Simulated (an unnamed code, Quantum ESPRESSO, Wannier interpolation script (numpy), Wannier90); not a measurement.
# free-standing square Os monolayer, spacing 3.069 A: anomalous Hall and Nernst conductivities from Wannier functions, part 2 of 3

How large a transverse current does the Berry curvature of free-standing square Os monolayer, spacing 3.069 A drive, and how does it follow the filling?

Quantum ESPRESSO and Wannier90; PBE, plane waves, spinors with spin–orbit coupling; Wannier interpolation.

So far. Step 2 (SCF on spinors): The run ends ferromagnetic, in the typed pattern.

### Step 7. Check of the interpolation

Level of this step: PBE plane-wave DFT on spinors with spin-orbit coupling, PseudoDojo norm-conserving fully relativistic potentials; Wannier interpolation (Wannier90).

Before any sum the model is held against the path.

Contents of w.win:

```
(the same file with)
geninterp = true
```

Started as:

```
$ OMP_NUM_THREADS=1 postw90.x w > geninterp.out
```

The program printed:

```text
[excerpt: banners, tables of k-points and intermediate centres left out]
                                    SYSTEM
                                    ------
                              Lattice Vectors (Ang)
                    a_1     3.069000   0.000000   0.000000
                    a_2     0.000000   3.069000   0.000000
                    a_3     0.000000   0.000000  14.000000
                   Unit Cell Volume:     131.86265  (Ang^3)
                        Reciprocal-Space Vectors (Ang^-1)
                    b_1     2.047307   0.000000   0.000000
                    b_2     0.000000   2.047307   0.000000
                    b_3     0.000000   0.000000   0.448799
 *----------------------------------------------------------------------------*
 |   Site       Fractional Coordinate          Cartesian Coordinate (Ang)     |
 +----------------------------------------------------------------------------+
 | os   1   0.00000   0.00000   0.50000   |    0.00000   0.00000   7.00000    |
 *----------------------------------------------------------------------------*
 *-------------------------------- POSTW90 -----------------------------------*
 |  Number of Wannier Functions               :                18             |
 |  Number of electrons per state             :                 1             |
 |  Scissor shift applied to conduction bands :             0.000             |
 |  Number of valence bands                   :       not defined             |
 |  Fermi energy (eV)                         :             0.000             |
 |  Output verbosity (1=low, 5=high)          :                 1             |
 |  Timing Level (1=low, 5=high)              :                 1             |
 |  Optimisation (0=memory, 3=speed)          :                 3             |
[... cut ...]
 *----------------------------------------------------------------------------*
 *----------------------------------------------------------------------------*
 *------------------------Generic Band Interpolation--------------------------*
 |  Compute Properties at given k-points      :                 T             |
 |  Calculate band gradients                  :                 F             |
 |  Write data into a single file             :                 T             |
 *----------------------------------------------------------------------------*
 *---------------------------------- K-MESH ----------------------------------*
 +----------------------------------------------------------------------------+
 |                    Distance to Nearest-Neighbour Shells                    |
 |                    ------------------------------------                    |
 |          Shell             Distance (Ang^-1)          Multiplicity         |
 |          -----             -----------------          ------------         |
 +----------------------------------------------------------------------------+
 | The b-vectors are chosen automatically                                     |
 | The following shells are used:                       1,  2                 |
 +----------------------------------------------------------------------------+
 |                        Shell   # Nearest-Neighbours                        |
 |                        -----   --------------------                        |
 |                          1               4                                 |
 |                          2               2                                 |
 +----------------------------------------------------------------------------+
 | Completeness relation is fully satisfied [Eq. (B1), PRB 56, 12847 (1997)]  |
 +----------------------------------------------------------------------------+
 |                  b_k Vectors (Ang^-1) and Weights (Ang^2)                  |
 |                  ----------------------------------------                  |
 |            No.         b_k(x)      b_k(y)      b_k(z)        w_b           |
 |            ---        --------------------------------     --------        |
 +----------------------------------------------------------------------------+
 |                           b_k Directions (Ang^-1)                          |
 |                           -----------------------                          |
 |            No.           x           y           z                         |
 |            ---        --------------------------------                     |
 +----------------------------------------------------------------------------+
 Reading restart information from file w.chk :
 written on   at 21:08:43 ... done
 *---------------------------------------------------------------------------*
 |                      Generic Band Interpolation routines                  |
 *---------------------------------------------------------------------------*
 |                                All done.                                  |
 *---------------------------------------------------------------------------*
 All done: postw90 exiting
```

Hardware: 1 MPI rank of Arm Neoverse V2, shared host.

Wannier model against the run's bands. Electronic bands along the path, in eV, zero at the Fermi level; # counts the bands kept:

```
  point     #4     #5     #6     #7     #8     #9   #10   #11
      Γ  -2.23  -2.17  -1.10  -0.29   0.27   0.28  0.92  1.26
halfway  -1.94  -1.84  -1.30  -0.50  -0.40  -0.08  0.49  1.25
      X  -1.76  -1.15  -0.71  -0.48   0.60   0.85  1.26  1.39
halfway  -1.47  -1.24  -0.98  -0.71  -0.44   0.38  0.99  3.20
      M  -1.62  -1.44  -0.52  -0.32   1.22   1.65  2.62  4.18
halfway  -1.79  -1.69  -1.29  -0.69  -0.64  -0.17  0.42  0.58
      Γ  -2.23  -2.17  -1.10  -0.29   0.27   0.28  0.92  1.26
```

The same for DFT:

```
point     #4     #5     #6     #7    #8    #9   #10   #11
    Γ  -2.23  -2.17  -1.10  -0.29  0.27  0.28  0.92  1.26
    X  -1.76  -1.14  -0.70  -0.48  0.60  0.85  1.24  1.39
    M  -1.63  -1.44  -0.52  -0.31  1.22  1.66  2.63  4.00
    Γ  -2.23  -2.17  -1.10  -0.29  0.27  0.28  0.92  1.26
```

This step gave:

- miss along the path near the Fermi energy, r.m.s.: 0.0108 eV
- miss along the path near the Fermi energy, largest: 0.0481 eV

### Step 8. Hall conductivity by postw90

postw90 sums the same curvature point by point at zero temperature, here on a coarse mesh as a check of size and sign.

Contents of w.win:

```
(the same file with)
berry = true
berry_task = ahc
berry_kmesh = 50 50 1
berry_curv_adpt_kmesh = 3
berry_curv_adpt_kmesh_thresh = 200
fermi_energy_min = -2.5831
fermi_energy_max = -0.5831
fermi_energy_step = 0.1
```

Started as:

```
$ OMP_NUM_THREADS=1 mpirun -n 2 postw90.x w > ahc.out
```

The program printed:

```text
[excerpt: banners, tables of k-points and intermediate centres left out]
                                    SYSTEM
                                    ------
                              Lattice Vectors (Ang)
                    a_1     3.069000   0.000000   0.000000
                    a_2     0.000000   3.069000   0.000000
                    a_3     0.000000   0.000000  14.000000
                   Unit Cell Volume:     131.86265  (Ang^3)
                        Reciprocal-Space Vectors (Ang^-1)
                    b_1     2.047307   0.000000   0.000000
                    b_2     0.000000   2.047307   0.000000
                    b_3     0.000000   0.000000   0.448799
 *----------------------------------------------------------------------------*
 |   Site       Fractional Coordinate          Cartesian Coordinate (Ang)     |
 +----------------------------------------------------------------------------+
 | os   1   0.00000   0.00000   0.50000   |    0.00000   0.00000   7.00000    |
 *----------------------------------------------------------------------------*
 *-------------------------------- POSTW90 -----------------------------------*
 |  Number of Wannier Functions               :                18             |
 |  Number of electrons per state             :                 1             |
 |  Scissor shift applied to conduction bands :             0.000             |
 |  Number of valence bands                   :       not defined             |
 |  Fermi energy     :      21 steps from   -2.583 to   -0.583 eV             |
 |  Output verbosity (1=low, 5=high)          :                 1             |
 |  Timing Level (1=low, 5=high)              :                 1             |
 |  Optimisation (0=memory, 3=speed)          :                 3             |
[... cut ...]
 ==========     0.0000    -0.0000  -411.9144
 Fermi energy (ev):   -1.5831
  Points triggering refinement:    0( 0.00%)
 AHC (S/cm)       x          y          z
 ==========     0.0000    -0.0000  -394.9331
 Fermi energy (ev):   -1.4831
  Points triggering refinement:    4( 0.16%)
 AHC (S/cm)       x          y          z
 ==========     0.0000     0.0000  -437.3048
 Fermi energy (ev):   -1.3831
  Points triggering refinement:    4( 0.16%)
 AHC (S/cm)       x          y          z
 ==========     0.0000    -0.0000  -540.9815
 Fermi energy (ev):   -1.2831
  Points triggering refinement:    0( 0.00%)
 AHC (S/cm)       x          y          z
 ==========    -0.0000    -0.0000  -341.2383
 Fermi energy (ev):   -1.1831
  Points triggering refinement:    0( 0.00%)
 AHC (S/cm)       x          y          z
 ==========     0.0000     0.0000  -213.7555
 Fermi energy (ev):   -1.0831
  Points triggering refinement:    0( 0.00%)
 AHC (S/cm)       x          y          z
 ==========     0.0000     0.0000   -18.2698
 Fermi energy (ev):   -0.9831
  Points triggering refinement:    4( 0.16%)
 AHC (S/cm)       x          y          z
 ==========     0.0000     0.0000   195.3686
 Fermi energy (ev):   -0.8831
  Points triggering refinement:    4( 0.16%)
 AHC (S/cm)       x          y          z
 ==========     0.0000     0.0000   121.0997
 Fermi energy (ev):   -0.7831
  Points triggering refinement:    0( 0.00%)
 AHC (S/cm)       x          y          z
 ==========     0.0000     0.0000   345.4252
 Fermi energy (ev):   -0.6831
  Points triggering refinement:    0( 0.00%)
 AHC (S/cm)       x          y          z
 ==========     0.0000     0.0000   400.3081
 Fermi energy (ev):   -0.5831
  Points triggering refinement:    0( 0.00%)
 AHC (S/cm)       x          y          z
 ==========     0.0000    -0.0000   335.8884
 All done: postw90 exiting
```

The job ended (2 MPI ranks).

T = 0 K, mesh [50, 50, 1]. The anomalous Hall conductivity, xy by shift of the Fermi energy, zero at the Fermi energy typed for the model:

```
shift of the Fermi energy (eV)  anomalous Hall conductivity, xy (e²/h)
                        -1.000                                   -2.93
                        -0.900                                   -3.29
                        -0.800                                   -3.79
                        -0.700                                   -3.66
                        -0.600                                   -3.75
                        -0.500                                   -4.90
                        -0.400                                   -4.34
                        -0.300                                   -2.75
                        -0.200                                   -1.60
                        -0.100                                   -1.49
                         0.000                                   -1.43
                         0.100                                   -1.58
                         0.200                                   -1.96
                         0.300                                   -1.23
                         0.400                                  -0.773
                         0.500                                  -0.066
                         0.600                                   0.706
                         0.700                                   0.438
                         0.800                                    1.25
                         0.900                                    1.45
                         1.000                                    1.21
```

The scan is centred on the Fermi energy typed for the model. At zero temperature and on this coarse mesh it is a rough check: at zero shift it gives -1.427 against -1.515 from the script's dense sum, whose Fermi energy is moved by +44 meV.

[end of part 2 of 3]

[Logs and program files are shortened in this print: banners, set-up blocks, solver, clock and traceback lines can be left out without a mark of their own.]

[Logs are printed without paths, hosts, clocks, repeated set-up lines and the standing remarks that a program may print on its own settings, such as how far it seeks lower states.]

[Hosts, paths, dates, database ids (printed as entryN), source tags and the programs' standing remarks are cut or masked in the printed files.]

[Where a cell is said to come from a database of computed structures, the database is the Materials Project.]

[Lattice constants of own cells that a recipe calls measured were typed without a cited source.]

[This study's Quantum ESPRESSO runs used version 7.5.]
